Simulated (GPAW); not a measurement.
Computed results, one entry a study. Some values are withheld and marked by numbers in brackets.

### 2H-CrSTe monolayer in an electric field

The cell holds 3 atoms: 1 Te, 1 Cr and 1 S. Cell: a = 3.270 Å, b = 3.270 Å, c = 17.176 Å, α = 90.0°, β = 90.0°, γ = 120.0°. Vacuum lies along c.

```
method                                         : GPAW, PAW setups; slab in vacuum (and 2 further levels or steps)
program                                        : GPAW 26.7.0
settings of one run                            : mode pw, cutoff 400 eV, PBE, k mesh (9, 9), fermi-dirac smearing, smearing width 0.05 eV, nbands 160, dipole on, probe 4.8 Å, vac 7 Å
cost                                           : 10 runs, 8.4 min in all on 1 thread of Arm Neoverse V1, shared host (the runs of this entry)
notes                                          : This run has no spin polarisation, although Cr can carry a moment. The relaxation of atoms and cell ran in a fully periodic cell without the dipole layer, so the atoms of this polar layer felt a small spurious field. The runs had no spin polarisation, so a magnetic state, which thin layers of d-metal atoms can have, wasn’t tested. The layer’s cell and atoms come from the relaxation; spin-orbit coupling and temperature are left out.
work function, upper and lower face            : 5.640 and 4.063 eV
dipole along the normal                        : -0.0808 e Å
induced dipole per field                       : [1]
out-of-plane polarisability per area, α/(ε0 A) : 5.61 Å
```

**Question.** What are the withheld values?

[1] induced dipole per field (2H-CrSTe monolayer): 0.287 e Å per V/Å. The field induces 0.287 e Å per V/Å, a polarisable thickness α/(ε0 A) of 5.61 Å beside 3.18 Å between the outermost nuclei. A perfect conductor would give the distance between its two image planes; a dielectric of thickness t gives t(1 - 1/ε).

[Logs are printed without paths, hosts, clocks, repeated set-up lines and the standing remarks that a program may print on its own settings, such as how far it seeks lower states.]

[Hosts, paths, dates, database ids (printed as entryN), source tags and the programs' standing remarks are cut or masked in the printed files.]
